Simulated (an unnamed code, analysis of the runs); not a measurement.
# linear Au chain: one bond drawn out, part 3 of 4

How fast does the current decay across a gap in a linear Au chain?

unnamed code; DFT PBE, plane waves, PAW; relaxation of a chain's period (the session's first sound run).

So far, conductance of the junction (G₀): step 4 (the open system, stretch of the bond -0.2 Å) 1.47; step 5 (stretch of the bond 0.3 Å) 1.25; step 6 (stretch of the bond 0.7 Å) 0.902.

## (7) Transmission, stretch of the bond 1.2 Å

Level of this step: DFT PBE, plane waves, PAW; transmission of a junction in a chain (unnamed code).

The bond is now opened by 1.2 Å, the other bonds kept.

The cell differs from the one that the last finished run ended in (c 31.676 → 32.176 Å).

File input.yaml:

```yaml
crystal:
  lattice:
    - [7.5, 0.0, 0.0]
    - [0.0, 7.5, 0.0]
    - [0.0, 0.0, 32.1763354022]
  atoms:
    - { symbol: Au, position: [0.5, 0.5, 0.0] }
    - { symbol: Au, position: [0.5, 0.5, 0.080225459] }
    - { symbol: Au, position: [0.5, 0.5, 0.160450918] }
    - { symbol: Au, position: [0.5, 0.5, 0.240676378] }
    - { symbol: Au, position: [0.5, 0.5, 0.320901837] }
    - { symbol: Au, position: [0.5, 0.5, 0.401127296] }
    - { symbol: Au, position: [0.5, 0.5, 0.518647245] }
    - { symbol: Au, position: [0.5, 0.5, 0.598872704] }
    - { symbol: Au, position: [0.5, 0.5, 0.679098163] }
    - { symbol: Au, position: [0.5, 0.5, 0.759323622] }
    - { symbol: Au, position: [0.5, 0.5, 0.839549082] }
    - { symbol: Au, position: [0.5, 0.5, 0.919774541] }
kpoints:
  mp_grid: { grid: [1, 1, 4] }
scf:
  occupations: { method: fermi_dirac, width: 0.05 }
hamiltonian:
  xc: pbe
output:
  transmission:
    e_range: [-2, 2]
    de: 0.035
    kmesh: [1, 1]
    reduced_basis: true
    leads: [[11, 0]]
  dos: { projected: true, e_range: [-4, 3] }
  write_potential: true
  write_density: true
  volumetric_format: npy
```

The run is started by

```sh
$ dft run input.yaml --threads 4 --pin off --max-ram 8192MiB --backend cpu --events-out ev --progress --plain --runs-dir out
```

Numbers of over 12 decimals in the logs are rounded to 6 here.

The log of the run:

```text
[...]
Crystal: 12 atoms, lattice volume = 1809.919 Å³
Basis set: ecut = 420 eV, 35483 PW (Γ)
Bands: 137, of which v1, the nominal top of the filled ones, is band 114 counted from 1 (113 counted from 0)
Symmetry: 16 space group operations
[...]
k-points: 3 of 4
[...]
basis      : 497 plane waves across, 41 finite elements along
  points     : 1, standing for a mesh of 1 x 1
[...]
filled         : 41.0 meV over the level at which it is neutral
    channels       : 1.000000e0 a spin
[...]
junction   : crystal 0 to crystal 0, -0.59 to 29.00 Å
    transmission   : 4.457270e-1 a spin
[...]
conductance    : 6.5353e13 S/m² at 300 K (6.5727e13 on every other energy)
[...]
resistance     : 9.5158e-3 Ω µm² beyond half of each lead's own
[key lines of the parts left out:]
SCF converged after 14 iterations
Free energy (F): -157773.465542 eV
Fermi energy:    -3.549366 eV
```

It took 65 s on 4 threads of AMD EPYC 7R13 (Zen 3), shared host; peak memory 3.2 GiB; 3.9 min of CPU time.

Table of transmission, one spin by energy, zero at the Fermi level:

```csv
energy (eV),"transmission, one spin"
-2.00,0.150
-1.90,0.161
-1.79,0.172
-1.69,0.182
-1.58,0.191
-1.48,0.199
-1.37,0.201
-1.23,0.206
-1.12,0.247
-1.05,0.288
-1.02,0.221
-0.92,0.207
-0.81,0.262
-0.70,0.384
-0.60,0.474
-0.49,0.507
-0.39,0.548
-0.28,0.616
-0.21,0.706
-0.18,0.566
-0.07,0.703
-0.01,0.446
0.07,0.447
0.17,0.447
0.28,0.446
0.38,0.445
0.48,0.445
0.59,0.447
0.69,0.451
0.80,0.456
0.91,0.462
1.01,0.470
1.11,0.478
1.22,0.487
1.36,0.500
1.47,0.510
1.57,0.521
1.68,0.531
1.78,0.543
1.89,0.554
1.99,0.566
```

The conductance is 0.474 G₀, with 1 channel a spin open in the lead. The conductance is 0.53 times that of the last run that gave one. The lead's Hamiltonian steps by 19.3 meV, which the program lets pass, though it counts in the error estimate. The largest term of the program's error estimate is 14 %.

## (8) Transmission between the leads, stretch of the bond 1.8 Å

The bond is now opened by 1.8 Å, the other bonds kept.

The cell differs from the one that the last finished run ended in (c 32.176 → 32.776 Å).

File input.yaml:

```yaml
crystal:
  lattice:
    - [7.5, 0.0, 0.0]
    - [0.0, 7.5, 0.0]
    - [0.0, 0.0, 32.7763354022]
  atoms:
    - { symbol: Au, position: [0.5, 0.5, 0.0] }
    - { symbol: Au, position: [0.5, 0.5, 0.078756861] }
    - { symbol: Au, position: [0.5, 0.5, 0.157513722] }
    - { symbol: Au, position: [0.5, 0.5, 0.236270582] }
    - { symbol: Au, position: [0.5, 0.5, 0.315027443] }
    - { symbol: Au, position: [0.5, 0.5, 0.393784304] }
    - { symbol: Au, position: [0.5, 0.5, 0.527458835] }
    - { symbol: Au, position: [0.5, 0.5, 0.606215696] }
    - { symbol: Au, position: [0.5, 0.5, 0.684972557] }
    - { symbol: Au, position: [0.5, 0.5, 0.763729418] }
    - { symbol: Au, position: [0.5, 0.5, 0.842486278] }
    - { symbol: Au, position: [0.5, 0.5, 0.921243139] }
kpoints:
  mp_grid: { grid: [1, 1, 4] }
scf:
  occupations: { method: fermi_dirac, width: 0.05 }
hamiltonian:
  xc: pbe
output:
  transmission:
    e_range: [-2, 2]
    de: 0.035
    kmesh: [1, 1]
    reduced_basis: true
    leads: [[11, 0]]
  dos: { projected: true, e_range: [-4, 3] }
  write_potential: true
  write_density: true
  volumetric_format: npy
  elf: true
```

The log of the run:

```text
[...]
Crystal: 12 atoms, lattice volume = 1843.669 Å³
Basis set: ecut = 420 eV, 36109 PW (Γ)
Bands: 137, of which v1, the nominal top of the filled ones, is band 114 counted from 1 (113 counted from 0)
Symmetry: 16 space group operations
[...]
k-points: 3 of 4
[...]
basis      : 497 plane waves across, 42 finite elements along
  points     : 1, standing for a mesh of 1 x 1
[...]
filled         : 41.5 meV over the level at which it is neutral
    channels       : 1.000000e0 a spin
[...]
junction   : crystal 0 to crystal 0, -0.59 to 29.60 Å
    transmission   : 1.543458e-1 a spin
[...]
conductance    : 2.1860e13 S/m² at 300 K (2.1989e13 on every other energy)
[...]
resistance     : 3.9939e-2 Ω µm² beyond half of each lead's own
[key lines of the parts left out:]
SCF converged after 15 iterations
Free energy (F): -157773.341832 eV
Fermi energy:    -3.578007 eV
```

Elapsed: 1.9 min, on 4 threads; peak memory 3.3 GiB.

Table of transmission, one spin by energy, zero at the Fermi level:

energy (eV), transmission, one spin and a bar:
```
    -2.00      0.023 
    -1.90      0.025 
    -1.79      0.026 
    -1.69      0.028 
    -1.58      0.029 
    -1.48      0.030 
    -1.37      0.030 
    -1.23      0.029 
    -1.12      0.033 
    -1.02      0.026 
    -0.92      0.029 
    -0.81      0.046 #
    -0.70      0.089 ###
    -0.60      0.125 ####
    -0.49      0.132 #####
    -0.39      0.145 #####
    -0.28      0.173 ######
    -0.18      0.723 ##############################
    -0.07      0.194 #######
    -0.01      0.154 ######
     0.07      0.154 ######
     0.17      0.153 ######
     0.28      0.152 ######
     0.38      0.152 ######
     0.48      0.153 ######
     0.59      0.155 ######
     0.69      0.158 ######
     0.80      0.162 ######
     0.91      0.167 ######
     1.01      0.172 ######
     1.11      0.178 #######
     1.22      0.185 #######
     1.36      0.196 #######
     1.47      0.204 ########
     1.57      0.213 ########
     1.68      0.223 #########
     1.78      0.233 #########
     1.89      0.243 #########
     1.99      0.254 ##########
```

The conductance is 0.159 G₀, with 1 channel a spin open in the lead. The conductance is 0.33 times that of the last run that gave one. The lead's Hamiltonian steps by 23.4 meV, which the program lets pass, though it counts in the error estimate. The largest term of the program's error estimate is 7 %.

## (9) Conductance and thermopower from T(E)

This step: Landauer integrals over the computed T(E), interpolated linearly between its energies (analysis of the runs above).

Conductance and thermopower are moments of T(E) over the thermal window; sliding the window along E stands for a gate that leaves T(E) rigid.

This step gave:

| Item | Value |
| --- | --- |
| conductance at 300 K, interpolated from T(E) | 0.1589 G₀ |
| thermopower at 300 K | 9.404 μV/K |
| Lorenz number over L0 | 1.112 |

T(E) held rigid; rough near sharp steps of T(E). The conductance at 300 K by shift of the leads' level:

| shift of the leads' level (eV) | conductance at 300 K (G₀) |
| --- | --- |
| -1.65 | 0.0280 |
| -1.55 | 0.0291 |
| -1.45 | 0.0296 |
| -1.40 | 0.0296 |
| -1.30 | 0.0291 |
| -1.20 | 0.0322 |
| -1.10 | 0.0340 |
| -1.05 | 0.0313 |
| -0.95 | 0.0280 |
| -0.85 | 0.0394 |
| -0.75 | 0.0696 |
| -0.65 | 0.109 |
| -0.60 | 0.122 |
| -0.50 | 0.133 |
| -0.40 | 0.145 |
| -0.30 | 0.177 |
| -0.20 | 0.341 |
| -0.15 | 0.317 |
| -0.05 | 0.175 |
| 0.05 | 0.155 |
| 0.15 | 0.154 |
| 0.20 | 0.153 |
| 0.30 | 0.152 |
| 0.40 | 0.152 |
| 0.50 | 0.153 |
| 0.60 | 0.155 |
| 0.65 | 0.157 |
| 0.75 | 0.160 |
| 0.85 | 0.164 |
| 0.95 | 0.169 |
| 1.05 | 0.175 |
| 1.10 | 0.178 |
| 1.20 | 0.184 |
| 1.30 | 0.191 |
| 1.40 | 0.199 |
| 1.45 | 0.203 |
| 1.55 | 0.211 |
| 1.65 | 0.220 |

T(E) held rigid; rough near sharp steps of T(E). Thermopower at 300 K against shift of the leads' level:

```
shift of the leads' level (eV)  thermopower at 300 K (μV/K)
                         -1.65                        -3.18
                         -1.55                        -2.13
                         -1.45                       -0.340
                         -1.40                        0.653
                         -1.30                       -0.921
                         -1.20                        -9.52
                         -1.10                         4.34
                         -1.05                         16.0
                         -0.95                        -11.5
                         -0.85                        -36.9
                         -0.75                        -40.7
                         -0.65                        -21.0
                         -0.60                        -11.6
                         -0.50                        -4.95
                         -0.40                        -9.99
                         -0.30                        -28.6
                         -0.20                        -26.0
                         -0.15                         37.6
                         -0.05                         23.9
                          0.05                         2.46
                          0.15                        0.448
                          0.20                        0.393
                          0.30                        0.174
                          0.40                       -0.219
                          0.50                       -0.676
                          0.60                        -1.12
                          0.65                        -1.33
                          0.75                        -1.70
                          0.85                        -2.02
                          0.95                        -2.28
                          1.05                        -2.49
                          1.10                        -2.57
                          1.20                        -2.72
                          1.30                        -2.83
                          1.40                        -2.92
                          1.45                        -2.95
                          1.55                        -3.01
                          1.65                        -3.05
```

The two levels move by half the bias each and T(E) is held rigid. Table of current from the zero-bias T(E) by bias:

```csv
bias (V),current from the zero-bias T(E) (μA)
0.000,0
0.100,1.25
0.200,2.59
0.300,4.20
0.400,6.14
0.500,7.84
0.600,9.20
0.700,10.4
0.800,11.6
0.900,12.7
1.000,13.9
1.100,15.0
1.200,16.0
1.300,17.1
1.400,18.1
1.500,19.0
1.600,19.9
1.700,20.7
1.800,21.5
1.900,22.2
2.000,23.0
```

By hand, Mott's formula: S = −(π²k²T/3e) d ln T/dE, and π²k²T/3e = 7.33 μV/K × eV at 300 K. The computed T is 0.194 at -0.075 eV and 0.154 at +0.065 eV, so d ln T/dE ≈ -1.64 per eV and S ≈ 12.0 μV/K, against 9.40 from the integrals. The two differ since ln T is not straight over the thermal window.

The thermopower is 9.40 μV/K. The Lorenz ratio is 1.11, where the Wiedemann-Franz law gives 1. Moving the level by up to 0.1 eV either way gives 0.76 to 43 μV/K.

## (10) Transmission between the leads, stretch of the bond 2.5 Å

This step: DFT PBE, plane waves, PAW; transmission of a junction in a chain (unnamed code).

The bond is now opened by 2.5 Å, the other bonds kept.

The cell differs from the one that the last finished run ended in (c 32.776 → 33.476 Å).

File input.yaml:

```yaml
crystal:
  lattice:
    - [7.5, 0.0, 0.0]
    - [0.0, 7.5, 0.0]
    - [0.0, 0.0, 33.4763354022]
  atoms:
    - { symbol: Au, position: [0.5, 0.5, 0.0] }
    - { symbol: Au, position: [0.5, 0.5, 0.077110032] }
    - { symbol: Au, position: [0.5, 0.5, 0.154220063] }
    - { symbol: Au, position: [0.5, 0.5, 0.231330095] }
    - { symbol: Au, position: [0.5, 0.5, 0.308440127] }
    - { symbol: Au, position: [0.5, 0.5, 0.385550158] }
    - { symbol: Au, position: [0.5, 0.5, 0.53733981] }
    - { symbol: Au, position: [0.5, 0.5, 0.614449842] }
    - { symbol: Au, position: [0.5, 0.5, 0.691559873] }
    - { symbol: Au, position: [0.5, 0.5, 0.768669905] }
    - { symbol: Au, position: [0.5, 0.5, 0.845779937] }
    - { symbol: Au, position: [0.5, 0.5, 0.922889968] }
kpoints:
  mp_grid: { grid: [1, 1, 4] }
scf:
  occupations: { method: fermi_dirac, width: 0.05 }
hamiltonian:
  xc: pbe
output:
  transmission:
    e_range: [-2, 2]
    de: 0.035
    kmesh: [1, 1]
    reduced_basis: true
    leads: [[11, 0]]
  dos: { projected: true, e_range: [-4, 3] }
  write_potential: true
  write_density: true
  volumetric_format: npy
```

The log of the run:

```text
[...]
Crystal: 12 atoms, lattice volume = 1883.044 Å³
Basis set: ecut = 420 eV, 36847 PW (Γ)
Bands: 137, of which v1, the nominal top of the filled ones, is band 114 counted from 1 (113 counted from 0)
Symmetry: 16 space group operations
[...]
k-points: 3 of 4
[...]
basis      : 497 plane waves across, 43 finite elements along
  points     : 1, standing for a mesh of 1 x 1
[...]
filled         : 41.8 meV over the level at which it is neutral
    channels       : 1.000000e0 a spin
[...]
junction   : crystal 0 to crystal 0, -0.59 to 30.30 Å
    transmission   : 3.345220e-2 a spin
[...]
conductance    : 4.7016e12 S/m² at 300 K (4.6727e12 on every other energy)
[...]
resistance     : 2.0688e-1 Ω µm² beyond half of each lead's own
[key lines of the parts left out:]
SCF converged after 15 iterations
Free energy (F): -157773.306496 eV
Fermi energy:    -3.615377 eV
```

It took 81 s on 4 threads; peak memory 3.4 GiB.

Table of transmission, one spin by energy, zero at the Fermi level:

| energy (eV) | transmission, one spin |
| --- | --- |
| -2.000 | 0.00253 |
| -1.895 | 0.00272 |
| -1.790 | 0.00289 |
| -1.685 | 0.00304 |
| -1.615 | 0.00312 |
| -1.510 | 0.00321 |
| -1.405 | 0.00321 |
| -1.300 | 0.00308 |
| -1.195 | 0.00348 |
| -1.090 | 0.00347 |
| -0.985 | 0.00270 |
| -0.915 | 0.00355 |
| -0.810 | 0.00682 |
| -0.705 | 0.0158 |
| -0.600 | 0.0235 |
| -0.495 | 0.0246 |
| -0.390 | 0.0269 |
| -0.285 | 0.0329 |
| -0.215 | 0.0393 |
| -0.180 | 0.157 |
| -0.110 | 0.0369 |
| -0.005 | 0.0335 |
| 0.100 | 0.0335 |
| 0.205 | 0.0336 |
| 0.310 | 0.0337 |
| 0.415 | 0.0340 |
| 0.485 | 0.0344 |
| 0.590 | 0.0353 |
| 0.695 | 0.0365 |
| 0.800 | 0.0381 |
| 0.905 | 0.0399 |
| 1.010 | 0.0420 |
| 1.115 | 0.0445 |
| 1.185 | 0.0463 |
| 1.290 | 0.0492 |
| 1.395 | 0.0525 |
| 1.500 | 0.0561 |
| 1.605 | 0.0600 |
| 1.710 | 0.0643 |
| 1.815 | 0.0690 |
| 1.885 | 0.0724 |

The conductance is 0.0341 G₀, with 1 channel a spin open in the lead. The conductance is 0.22 times that of the last run that gave one. The lead's Hamiltonian steps by 25.1 meV, which the program calls too much for a lead. The largest term of the program's error estimate is 8 %.

## (11) The open system, stretch of the bond 3.3 Å

The bond is now opened by 3.3 Å, the other bonds kept.

The cell differs from the one that the last finished run ended in (c 33.476 → 34.276 Å).

input.yaml, the sections that differ from step 10:

```yaml
crystal:
  lattice:
    - [7.5, 0.0, 0.0]
    - [0.0, 7.5, 0.0]
    - [0.0, 0.0, 34.2763354022]
  atoms:
    - { symbol: Au, position: [0.5, 0.5, 0.0] }
    - { symbol: Au, position: [0.5, 0.5, 0.075310305] }
    - { symbol: Au, position: [0.5, 0.5, 0.150620611] }
    - { symbol: Au, position: [0.5, 0.5, 0.225930916] }
    - { symbol: Au, position: [0.5, 0.5, 0.301241221] }
    - { symbol: Au, position: [0.5, 0.5, 0.376551526] }
    - { symbol: Au, position: [0.5, 0.5, 0.548138168] }
    - { symbol: Au, position: [0.5, 0.5, 0.623448474] }
    - { symbol: Au, position: [0.5, 0.5, 0.698758779] }
    - { symbol: Au, position: [0.5, 0.5, 0.774069084] }
    - { symbol: Au, position: [0.5, 0.5, 0.849379389] }
    - { symbol: Au, position: [0.5, 0.5, 0.924689695] }
# kpoints, scf, hamiltonian, output: as in step 10
```

The log of the run:

```text
[...]
Crystal: 12 atoms, lattice volume = 1928.044 Å³
Basis set: ecut = 420 eV, 37683 PW (Γ)
Bands: 137, of which v1, the nominal top of the filled ones, is band 114 counted from 1 (113 counted from 0)
Symmetry: 16 space group operations
[...]
k-points: 3 of 4
[...]
basis      : 497 plane waves across, 43 finite elements along
  points     : 1, standing for a mesh of 1 x 1
[...]
filled         : 41.6 meV over the level at which it is neutral
    channels       : 1.000000e0 a spin
[...]
junction   : crystal 0 to crystal 0, -0.59 to 31.10 Å
    transmission   : 5.051114e-3 a spin
[...]
conductance    : 7.0369e11 S/m² at 300 K (7.0776e11 on every other energy)
[...]
resistance     : 1.4153e0 Ω µm² beyond half of each lead's own
[key lines of the parts left out:]
SCF converged after 15 iterations
Free energy (F): -157773.299924 eV
Fermi energy:    -3.661017 eV
```

Elapsed: 71 s, on 4 threads; peak memory 3.4 GiB; 4.2 min of CPU time.

The conductance is 0.00511 G₀, with 1 channel a spin open in the lead. The conductance is 0.15 times that of the last run that gave one. The lead's Hamiltonian steps by 25.5 meV, which the program calls too much for a lead. The largest term of the program's error estimate is 5 %.

## (12) Transmission between the leads, stretch of the bond 4.2 Å

The bond is now opened by 4.2 Å, the other bonds kept.

The cell differs from the one that the last finished run ended in (c 34.276 → 35.176 Å).

input.yaml, the sections that differ from step 11:

```yaml
crystal:
  lattice:
    - [7.5, 0.0, 0.0]
    - [0.0, 7.5, 0.0]
    - [0.0, 0.0, 35.1763354022]
  atoms:
    - { symbol: Au, position: [0.5, 0.5, 0.0] }
    - { symbol: Au, position: [0.5, 0.5, 0.073383462] }
    - { symbol: Au, position: [0.5, 0.5, 0.146766925] }
    - { symbol: Au, position: [0.5, 0.5, 0.220150387] }
    - { symbol: Au, position: [0.5, 0.5, 0.293533849] }
    - { symbol: Au, position: [0.5, 0.5, 0.366917312] }
    - { symbol: Au, position: [0.5, 0.5, 0.559699226] }
    - { symbol: Au, position: [0.5, 0.5, 0.633082688] }
    - { symbol: Au, position: [0.5, 0.5, 0.706466151] }
    - { symbol: Au, position: [0.5, 0.5, 0.779849613] }
    - { symbol: Au, position: [0.5, 0.5, 0.853233075] }
    - { symbol: Au, position: [0.5, 0.5, 0.926616538] }
# kpoints, scf, hamiltonian, output: as in step 11
```

The log of the run:

```text
[...]
Crystal: 12 atoms, lattice volume = 1978.669 Å³
Basis set: ecut = 420 eV, 38757 PW (Γ)
Bands: 137, of which v1, the nominal top of the filled ones, is band 114 counted from 1 (113 counted from 0)
Symmetry: 16 space group operations
[...]
k-points: 3 of 4
[...]
basis      : 497 plane waves across, 45 finite elements along
  points     : 1, standing for a mesh of 1 x 1
[...]
filled         : 41.7 meV over the level at which it is neutral
    channels       : 1.000000e0 a spin
[...]
junction   : crystal 0 to crystal 0, -0.59 to 32.00 Å
    transmission   : 5.455972e-4 a spin
[...]
conductance    : 7.5788e10 S/m² at 300 K (7.6226e10 on every other energy)
[...]
resistance     : 1.3189e1 Ω µm² beyond half of each lead's own
[key lines of the parts left out:]
SCF converged after 15 iterations
Free energy (F): -157773.299528 eV
Fermi energy:    -3.712731 eV
```

It took 93 s on 4 threads; peak memory 3.5 GiB.

The conductance is 5.5e-4 G₀, with 1 channel a spin open in the lead. The conductance is 0.11 times that of the last run that gave one. The lead's Hamiltonian steps by 25.6 meV, which the program calls too much for a lead. The largest term of the program's error estimate is 12 %.

(Continued in part 4 of 4.)

[Logs are printed without paths, hosts, clocks, repeated set-up lines and the standing remarks that a program may print on its own settings, such as how far it seeks lower states.]

[Hosts, paths, dates, database ids (printed as entryN), source tags and the programs' standing remarks are cut or masked in the printed files.]
